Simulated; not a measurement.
# 1T-TiSe2 monolayer in a perpendicular field

Wanted: the out-of-plane response of the 1T-TiSe2 monolayer. A positive field points along +c.

Program: an electronic-structure code. Level of theory: plane-wave DFT, PBE-D3(BJ), built-in PAW (set soft_1); PAW set soft_1, in the first sound run; inputs show where later runs differ. Results are calculated unless marked as measured.

### Step 1. The starting structure

The cell holds 3 atoms: 2 Se and 1 Ti. Its edges and angles: a = 3.540 Å, b = 3.540 Å, c = 37.805 Å, α = 90.0°, β = 90.0°, γ = 120.0°. Vacuum lies along c.

### Step 2. Relaxing the slab

The starting cell is a guess, so the in-plane lattice and the atoms are relaxed first, with the slab cut off from its images along the normal.

Input file input.yaml:

```yaml
crystal:
  lattice:
    - [3.54, 0.0, 0.0]
    - [-1.77, 3.0657299294, 0.0]
    - [0.0, 0.0, 37.80493759]
  atoms:
    - { symbol: Se, position: [0.6666666667, 0.3333333333, 0.4549670254] }
    - { symbol: Ti, position: [0.0, 0.0, 0.5] }
    - { symbol: Se, position: [0.3333333333, 0.6666666667, 0.5450329746] }
  periodic: [true, true, false]
kpoints:
  mp_grid: { grid: [12, 12, 1] }
hamiltonian:
  xc: pbe
  dispersion: d3bj
  pseudopotentials: { kind: paw, paw: { folder: soft_1 } }
scf:
  occupations: { method: fermi_dirac, width: 0.05 }
  convergence: { dr2_threshold: 1.0e-09 }
relax:
  f_tol: 0.004
  max_steps: 90
  cell: {}
output:
  write_potential: true
  write_density: true
  volumetric_format: npy
```

Command:

```console
$ dft run input.yaml --threads 4 --pin off --max-ram 6144MiB --backend cpu --events-out ev --progress --plain --runs-dir out
```

Numbers of over 12 decimals in the logs are rounded to 6 here.

What it wrote:

```text
Warning: relax.cell: scf.convergence.dr2_threshold = 1e-9 eV is looser than the 1.66952013859e-10 eV advised for a relaxation that steers and ends on the stress (1e-10 eV for each atom of the cell: 3, times the square of relax.cell.stress_2d_tol = 0.05 N/m over 13.4 Å (the atoms' height at the walk's start and 5 Å past either face), 3.730e-2 GPa, over a crystal's default 0.05). What an SCF threshold leaves in a stress goes as its square root, and in the free energy as the threshold itself, and one threshold admits the most on a small cell: [figures from the program's tests cut] Set scf.convergence.dr2_threshold to 1.66952013859e-10 eV or tighter. [rest of the remark cut]
Engine: dft, aarch64-unknown-linux-gnu
Pseudopotentials: kind: paw
Pseudopotential: Se, paw, valence charge 16, recommended cutoff 420 eV (normal), soft_1/Se.paw
Pseudopotential: Ti, paw, valence charge 12, recommended cutoff 420 eV (normal), soft_1/Ti.paw
Functional definition: PBE
  parameter kappa = 0.804
  parameter beta = 0.066725
  exchange = pbe_x(kappa = kappa, mu = beta*pi^2/3)
  correlation = pbe_c(beta = beta)
Crystal: 3 atoms, lattice volume = 410.285 Å³
Basis set: ecut = 420 eV, 7957 PW (Γ), exchange–correlation on 48×48×512 points (8 copies of the dense FFT grid, shifted against one another)
Bands: 27, of which v1, the nominal top of the filled ones, is band 22 counted from 1 (21 counted from 0)
Symmetry: 12 space group operations
Space group: P-3m1 (ITA 164), of the structure as read, at distance tolerance 7.4e-5 Å
k-points: 19 of 144
Non-local potential: Se, projectors of the file, l = 0: 2, l = 1: 2, l = 2: 3, l = 3: 1
Non-local potential: Ti, projectors of the file, l = 0: 3, l = 1: 2, l = 2: 3, l = 3: 1
PAW form: soft (Blöchl's): semilocal exchange-correlation on the pseudo side does not see the compensation charge
PAW one-centre angular grid: Se, 590 points (default); XC on 64 Gauss nodes
PAW one-centre angular grid: Ti, 590 points (default); XC on 64 Gauss nodes
Initial density: superposition of atomic densities (neutral atoms: chi_scale 0, normalization atom)
Initial wavefunctions: pseudopotential atomic-orbital guess
Functional: x = pbe(κ = 0.804, μ = 0.219515), c = pbe(β = 0.066725)
SCF iter   1: F=—  HF=-13442.360674 eV  |F-HF|=—  |Δ(HF+E_count)|=         —  Δρ=2.19e-2  dr2=2.52e0  ethr=3.10e-3  ⟨swp⟩=12.3  Hψ=2989  notcnv=0
preconditioner: auto → LDOS  [metal: Δε(μ)=0.083 eV  Ē_g=7.219 eV  σ=0.050 eV  W_gap=0.35  n_scr=22 (ndim 8)  ℏωp=7.3 eV  f_vac=0.802  D(μ)=0.80/eV (n_scr^D=6)  β→1.0]
SCF iter   2: F=—  HF=-13442.512499 eV  |F-HF|=—  |Δ(HF+E_count)|=   1.52e-1  Δρ=2.77e-2  dr2=4.15e0  ethr=3.10e-3  ⟨swp⟩=4.1  Hψ=1443  notcnv=0  defer=2
SCF iter   3: F=—  HF=-13441.874472 eV  |F-HF|=—  |Δ(HF+E_count)|=   6.38e-1  Δρ=5.14e-3  dr2=2.67e-1  ethr=3.10e-3  ⟨swp⟩=4.1  Hψ=1272  notcnv=0  defer=1
SCF iter   4: F=—  HF=-13441.861620 eV  |F-HF|=—  |Δ(HF+E_count)|=   1.29e-2  Δρ=1.72e-3  dr2=3.66e-2  ethr=6.07e-4  ⟨swp⟩=2.4  Hψ=869  notcnv=0
SCF iter   5: F=—  HF=-13441.853538 eV  |F-HF|=—  |Δ(HF+E_count)|=   8.08e-3  Δρ=3.92e-4  dr2=5.08e-4  ethr=8.32e-5  ⟨swp⟩=3.0  Hψ=922  notcnv=0
SCF iter   6: F=—  HF=-13441.853731 eV  |F-HF|=—  |Δ(HF+E_count)|=   1.92e-4  Δρ=7.36e-5  dr2=7.40e-5  ethr=1.16e-6  ⟨swp⟩=3.1  Hψ=826  notcnv=0
SCF iter   7: F=—  HF=-13441.853763 eV  |F-HF|=—  |Δ(HF+E_count)|=   3.21e-5  Δρ=1.14e-5  dr2=1.09e-6  ethr=1.68e-7  ⟨swp⟩=2.9  Hψ=859  notcnv=0
SCF iter   8: F=—  HF=-13441.853825 eV  |F-HF|=—  |Δ(HF+E_count)|=   6.19e-5  Δρ=4.60e-6  dr2=2.07e-7  ethr=2.47e-9  ⟨swp⟩=4.0  Hψ=1256  notcnv=0
SCF iter   9: F=—  HF=-13441.853825 eV  |F-HF|=—  |Δ(HF+E_count)|=   4.99e-8  Δρ=9.11e-7  dr2=9.40e-9  ethr=4.69e-10  ⟨swp⟩=3.7  Hψ=1071  notcnv=0
SCF iter  10: F=-13441.853825 eV  HF=-13441.853825 eV  |F-HF|=2.89e-9  |Δ(HF+E_count)|=   8.75e-9  Δρ=2.67e-7  dr2=4.61e-10  ethr=2.27e-12  ⟨swp⟩=11.8  Hψ=3609  notcnv=0
SCF 1 converged in 10 iterations: F = -13441.853825 eV  dr2 = 4.61e-10
  greatest PAW one-centre occupation: 1.000 electrons in one spin orbital (limit 2), on the Se atom at site 2 (counted from 0), in its partial waves of l = 2
relax step   1: F+E_penalty+E_count = -13441.85382479 eV  Δ(F+E_penalty+E_count) = +0.000e0 eV  max|allowed force component| = 1.491e0 eV/Å  Δτ_max = 0.0000 Å  P = -4.169 N/m  Ω = 410.285 Å³  fix = [c, alpha, beta]  reactions: c -0.000 N/m  (10 SCF iters, accepted)
Crystal: 3 atoms, lattice volume = 406.120 Å³
Basis set: ecut = 420 eV, 7873 PW (Γ), exchange–correlation on 48×48×512 points (8 copies of the dense FFT grid, shifted against one another)
Initial density: handed on by an earlier stage of this run
Initial wavefunctions: those handed on with the density
iter 1 solved again at ethr=7.69e-4 eV; its pass at ethr=3.10e-3 eV (dr2=3.38e-1 eV) is discarded
SCF iter   1: F=—  HF=-13442.136124 eV  |F-HF|=—  |Δ(HF+E_count)|=         —  Δρ=5.74e-3  dr2=3.38e-1  ethr=7.69e-4  ⟨swp⟩=1.8  Hψ=3148  notcnv=0
preconditioner: auto → LDOS  [metal: Δε(μ)=0.063 eV  Ē_g=7.021 eV  σ=0.050 eV  W_gap=0.29  n_scr=22 (ndim 8)  ℏωp=7.4 eV  f_vac=0.819  D(μ)=0.97/eV (n_scr^D=6)  β→1.0]
SCF iter   2: F=—  HF=-13442.177543 eV  |F-HF|=—  |Δ(HF+E_count)|=   4.14e-2  Δρ=7.24e-3  dr2=6.63e-1  ethr=7.69e-4  ⟨swp⟩=3.6  Hψ=895  notcnv=0
SCF iter   3: F=—  HF=-13442.097034 eV  |F-HF|=—  |Δ(HF+E_count)|=   8.05e-2  Δρ=9.73e-4  dr2=6.03e-3  ethr=7.69e-4  ⟨swp⟩=2.8  Hψ=900  notcnv=0
SCF iter   4: F=—  HF=-13442.096018 eV  |F-HF|=—  |Δ(HF+E_count)|=   1.02e-3  Δρ=3.53e-4  dr2=8.23e-4  ethr=1.37e-5  ⟨swp⟩=2.8  Hψ=1006  notcnv=0
SCF iter   5: F=—  HF=-13442.095771 eV  |F-HF|=—  |Δ(HF+E_count)|=   2.47e-4  Δρ=9.93e-5  dr2=1.95e-5  ethr=1.87e-6  ⟨swp⟩=3.6  Hψ=1064  notcnv=0
SCF iter   6: F=—  HF=-13442.095830 eV  |F-HF|=—  |Δ(HF+E_count)|=   5.91e-5  Δρ=1.93e-5  dr2=2.55e-6  ethr=4.43e-8  ⟨swp⟩=3.8  Hψ=1106  notcnv=0
SCF iter   7: F=—  HF=-13442.095895 eV  |F-HF|=—  |Δ(HF+E_count)|=   6.55e-5  Δρ=5.63e-6  dr2=2.16e-7  ethr=5.80e-9  ⟨swp⟩=2.4  Hψ=990  notcnv=0
SCF iter   8: F=—  HF=-13442.095895 eV  |F-HF|=—  |Δ(HF+E_count)|=   1.92e-7  Δρ=1.19e-6  dr2=3.00e-9  ethr=4.91e-10  ⟨swp⟩=4.0  Hψ=1199  notcnv=0
SCF iter   9: F=-13442.095895 eV  HF=-13442.095895 eV  |F-HF|=6.63e-9  |Δ(HF+E_count)|=   5.64e-8  Δρ=2.39e-7  dr2=1.44e-10  ethr=2.27e-12  ⟨swp⟩=11.9  Hψ=3604  notcnv=0
SCF 2 converged in 9 iterations: F = -13442.095895 eV  dr2 = 1.44e-10
relax step   2: F+E_penalty+E_count = -13442.09589537 eV  Δ(F+E_penalty+E_count) = -2.421e-1 eV  max|allowed force component| = 4.282e-1 eV/Å  Δτ_max = 0.1950 Å  P = +0.217 N/m  Ω = 406.120 Å³  energy of the carried Pulay correction = +7.476e-5 eV  fix = [c, alpha, beta]  reactions: c +0.000 N/m  (9 SCF iters, accepted)
Crystal: 3 atoms, lattice volume = 402.089 Å³
Basis set: ecut = 420 eV, 7825 PW (Γ), exchange–correlation on 48×48×512 points (8 copies of the dense FFT grid, shifted against one another)
iter 1 solved again at ethr=2.52e-5 eV; its pass at ethr=3.10e-3 eV (dr2=1.11e-2 eV) is discarded
SCF iter   1: F=—  HF=-13442.118139 eV  |F-HF|=—  |Δ(HF+E_count)|=         —  Δρ=1.20e-3  dr2=9.52e-3  ethr=2.52e-5  ⟨swp⟩=2.6  Hψ=3062  notcnv=0
preconditioner: auto → LDOS  [metal: Δε(μ)=0.034 eV  Ē_g=7.107 eV  σ=0.050 eV  W_gap=0.17  n_scr=22 (ndim 8)  ℏωp=7.4 eV  f_vac=0.814  D(μ)=1.14/eV (n_scr^D=8)  β→1.0]
SCF iter   2: F=—  HF=-13442.118135 eV  |F-HF|=—  |Δ(HF+E_count)|=   3.24e-6  Δρ=1.01e-3  dr2=1.18e-2  ethr=2.16e-5  ⟨swp⟩=2.5  Hψ=758  notcnv=0
SCF iter   3: F=—  HF=-13442.117067 eV  |F-HF|=—  |Δ(HF+E_count)|=   1.07e-3  Δρ=2.21e-4  dr2=6.11e-4  ethr=2.16e-5  ⟨swp⟩=2.7  Hψ=803  notcnv=0
SCF iter   4: F=—  HF=-13442.116999 eV  |F-HF|=—  |Δ(HF+E_count)|=   6.79e-5  Δρ=5.94e-5  dr2=2.08e-5  ethr=1.39e-6  ⟨swp⟩=3.0  Hψ=778  notcnv=0
SCF iter   5: F=—  HF=-13442.117037 eV  |F-HF|=—  |Δ(HF+E_count)|=   3.81e-5  Δρ=1.59e-5  dr2=7.05e-7  ethr=4.73e-8  ⟨swp⟩=3.3  Hψ=963  notcnv=0
SCF iter   6: F=—  HF=-13442.117103 eV  |F-HF|=—  |Δ(HF+E_count)|=   6.57e-5  Δρ=4.82e-6  dr2=5.79e-8  ethr=1.60e-9  ⟨swp⟩=3.8  Hψ=1192  notcnv=0
SCF iter   7: F=—  HF=-13442.117103 eV  |F-HF|=—  |Δ(HF+E_count)|=   5.33e-7  Δρ=1.13e-6  dr2=5.59e-9  ethr=1.32e-10  ⟨swp⟩=2.6  Hψ=976  notcnv=0
SCF iter   8: F=-13442.117104 eV  HF=-13442.117104 eV  |F-HF|=9.19e-9  |Δ(HF+E_count)|=   6.91e-8  Δρ=3.29e-7  dr2=1.70e-10  ethr=2.27e-12  ⟨swp⟩=12.2  Hψ=3584  notcnv=0
SCF 3 converged in 8 iterations: F = -13442.117104 eV  dr2 = 1.70e-10
relax step   3: F+E_penalty+E_count = -13442.11710355 eV  Δ(F+E_penalty+E_count) = -2.121e-2 eV  max|allowed force component| = 3.648e-2 eV/Å  Δτ_max = 0.0516 Å  P = -0.570 N/m  Ω = 402.089 Å³  energy of the carried Pulay correction = +1.478e-4 eV  fix = [c, alpha, beta]  reactions: c -0.000 N/m  (8 SCF iters, accepted)
[...]
relax step   4: F+E_penalty+E_count = -13442.11922251 eV  Δ(F+E_penalty+E_count) = -2.119e-3 eV  max|allowed force component| = 1.484e-2 eV/Å  Δτ_max = 0.0051 Å  P = -0.205 N/m  Ω = 398.485 Å³  energy of the carried Pulay correction = +2.138e-4 eV  fix = [c, alpha, beta]  reactions: c -0.000 N/m  (8 SCF iters, accepted)
[...]
relax step   5: F+E_penalty+E_count = -13442.11954357 eV  Δ(F+E_penalty+E_count) = -3.211e-4 eV  max|allowed force component| = 2.060e-4 eV/Å  Δτ_max = 0.0024 Å  P = +0.005 N/m  Ω = 396.548 Å³  energy of the carried Pulay correction = +2.495e-4 eV  fix = [c, alpha, beta]  reactions: c +0.000 N/m  (7 SCF iters, accepted)
Initial wavefunctions: pseudopotential atomic-orbital guess (no wavefunctions were taken with the density)
iter 1 solved again at ethr=2.05e-6 eV; its pass at ethr=3.10e-3 eV (dr2=9.03e-4 eV) is discarded
SCF iter   1: F=—  HF=-13442.119103 eV  |F-HF|=—  |Δ(HF+E_count)|=         —  Δρ=1.48e-5  dr2=1.94e-7  ethr=2.05e-6  ⟨swp⟩=5.0  Hψ=4489  notcnv=0
eigensolver tolerance schedule: the retry pair's looser diagonalisation over-reported the residual by 4651.53 of it (diagonalisation noise at an unbounded share of the residual, at the tolerance the schedule requests for it); recorded, not acted on — ethr = c·dr2/N_el stays at c = 1.0e-1
preconditioner: auto → LDOS  [metal: Δε(μ)=0.058 eV  Ē_g=7.135 eV  σ=0.050 eV  W_gap=0.28  n_scr=22 (ndim 8)  ℏωp=7.5 eV  f_vac=0.814  D(μ)=1.07/eV (n_scr^D=8)  β→1.0]
SCF iter   2: F=—  HF=-13442.119205 eV  |F-HF|=—  |Δ(HF+E_count)|=   1.02e-4  Δρ=1.17e-5  dr2=5.85e-7  ethr=4.41e-10  ⟨swp⟩=5.1  Hψ=1533  notcnv=0
SCF iter   3: F=—  HF=-13442.119205 eV  |F-HF|=—  |Δ(HF+E_count)|=   2.33e-7  Δρ=3.54e-6  dr2=5.32e-8  ethr=4.41e-10  ⟨swp⟩=2.8  Hψ=994  notcnv=0
SCF iter   4: F=—  HF=-13442.119205 eV  |F-HF|=—  |Δ(HF+E_count)|=   8.74e-8  Δρ=4.91e-7  dr2=1.43e-9  ethr=1.21e-10  ⟨swp⟩=3.5  Hψ=989  notcnv=0
SCF iter   5: F=-13442.119205 eV  HF=-13442.119205 eV  |F-HF|=1.56e-9  |Δ(HF+E_count)|=   1.01e-8  Δρ=1.50e-7  dr2=3.23e-10  ethr=2.27e-12  ⟨swp⟩=15.7  Hψ=3963  notcnv=0
SCF 6 converged in 5 iterations: F = -13442.119205 eV  dr2 = 3.23e-10
relax step   6: F+E_penalty+E_count = -13442.11920499 eV  Δ(F+E_penalty+E_count) = +3.386e-4 eV  max|allowed force component| = 7.273e-8 eV/Å  Δτ_max = 0.0000 Å  P = +0.010 N/m  Ω = 396.548 Å³  fix = [c, alpha, beta]  reactions: c +0.000 N/m  stress off target by 1.03e-2 N/m on what of the cell is left free  SCF on the basis re-selected at this cell (its energy is not comparable with the rows above)  (5 SCF iters)
basis re-selected at this cell: Δ(F+E_penalty+E_count) = +3.386e-4 eV, ΔP = +0.005 N/m vs the last step (what re-selecting the basis moved, of the pressure what is left beyond the Pulay correction that the steps carried, after the strain that the cell walked since its last selection, with what the two solves' SCF thresholds leave and, on support functions, any second-order correction that the steps lacked; it is no m [...]
SCF converged after 5 iterations
Free energy (F): -13442.119205 eV
Harris-Foulkes:  -13442.119205 eV  (|F-HF|=1.56e-9)
Internal energy: -13442.111015 eV  (E = F + TS)
E sigma→0 (E₀):  -13442.115110 eV
Entropy (-TS):   -0.008190 eV (-2.730 meV/atom)
Fermi energy:    -5.290775 eV
--- Per-component energies (eV) ---
  E_band       = -1576.574621
  E_kinetic    = 501.374377
  E_local      = -136689.717653  (includes V_loc(G=0)·N_el)
  E_nonlocal   = -649.297577
  E_hartree    = 68068.135354
  E_xc         = -287.149961
  E_vxc        = -327.208698  (∫ρ·V_xc dr)
  E_paw        = -5301.113634  (= ΣΔE_a)
  E_vpaw       = -547.998365  (= ΣTr[D̂ρ^β])
  E_aug_tail   = -0.000803  (compensation charges beyond the density's cutoff)
  E_ewald      = 60916.579597
  E_disp       = -0.920715  (pairwise vdW)
  E_smearing   = -0.008190  (= −TS)
  E_closure    = -0.000000  (closes the sum)
  Σ components = -13442.119205   (vs F -13442.119205, Δ=0.00e0)
--- Forces (eV/Å), atoms counted from 1 ---
  atom   1  Se    -0.00000000     0.00000000    -0.00000007
  atom   2  Ti     0.00000000     0.00000000     0.00000000
  atom   3  Se     0.00000000    -0.00000000     0.00000007
  max |Σ_I F_I| component: 2.31e-18 eV/Å
--- 2D stress c σ (N/m, compression-positive) ---
        0.010350       0.000000       0.000000
       -0.000000       0.010350       0.000000
        0.000000       0.000000       0.000000
  P = ½ c Tr σ = 0.0103 N/m
--- Band table (eV; the first three rows and the last of 19) ---
  k-point 0: bands = [... 18 lower, -7.3529, -6.8240, -4.7447, -4.7447, -4.6549, -4.6549, -4.4919, -1.6815, ... 1 higher]
  k-point 1: bands = [... 18 lower, -7.3336, -6.5322, -5.5851, -5.2448, -4.6440, -4.1987, -4.1354, -2.0800, ... 1 higher]
  k-point 2: bands = [... 18 lower, -7.2975, -6.8259, -6.2880, -5.7274, -4.7689, -3.8697, -3.8543, -2.6107, ... 1 higher]
  k-point 18: bands = [... 18 lower, -9.2815, -8.0359, -7.5939, -7.5939, -3.9868, -3.7654, -3.7654, -2.2658, ... 1 higher]
  the weakly bound empty levels are not read free of the cell's end (no_gap_told)
--- Relaxed structure (5 steps of the walk, 5 accepted, 1 SCFs on fresh bases) ---
  F+E_penalty+E_count = -13442.11920499 eV   max|allowed force component| = 7.273e-8 eV/Å   (the final SCF, on the basis selected at the relaxed cell)
  cell:  # Å, volume = 396.5479 Å³
    - [3.480232, 0, 0]
    - [-1.740116, 3.013970, 0]
    - [0, 0, 37.80493759]
  atoms:
    - { symbol: Se, position: [0.666667, 0.333333, 0.458562] }
    - { symbol: Ti, position: [0, 0, 0.5] }
    - { symbol: Se, position: [0.333333, 0.666667, 0.541438] }
```

The job ended after 22 s (4 threads of Arm Neoverse V1, shared host; peak memory 0.79 GiB).

Relaxation path:

```csv
step,energy less that of the first step (eV),largest force component (eV/Å),volume (Å³)
1,0.0000,1.4909,410.29
2,-0.2421,0.4282,406.12
3,-0.2633,0.0365,402.09
4,-0.2654,0.0148,398.49
5,-0.2657,0.0002,396.55
6*,-0.2654,0.0000,396.55
```

Relaxation steps marked * repeat the geometry before them on a plane-wave basis chosen anew for their cell, so energy and pressure can jump there.

Forces are held to the 12 operations that the run works with; a distortion that breaks them can't arise in this run.

```csv
cell as run,before,after,change
a (Å),3.540,3.480,-1.7 %
b (Å),3.540,3.480,-1.7 %
```

The atoms that moved most (Å, along periodic axes as changes of fractional coordinates times the final cell, across vacuum about the mean position):

```csv
atom,dx,dy,dz,length
Se3,0.000,0.000,-0.136,0.136
Se1,0.000,0.000,0.136,0.136
```

The relaxed structure:

```xyz
3
Lattice="3.4802 0.0000 0.0000 -1.7401 3.0140 0.0000 0.0000 0.0000 37.8049" Properties=species:S:1:pos:R:3
Se    1.7401    1.0047   17.3359
Ti    0.0000    0.0000   18.9025
Se    0.0000    2.0093   20.4690
```

This step gave:

* energy at zero smearing: -13442.1151 eV

The lattice constant a goes from 3.540 to 3.480 Å.

[end of part 1 of 3]

[Logs are printed without paths, hosts, clocks, repeated set-up lines and the standing remarks that a program may print on its own settings, such as how far it seeks lower states.]

[Hosts, paths, dates, database ids (printed as entryN), source tags and the programs' standing remarks are cut or masked in the printed files.]

[Maps of the electrostatic potential energy from the program leave out the sawtooth potential of an applied field or a dipole correction, so their vacuum need not be flat; planar profiles and work functions include it.]
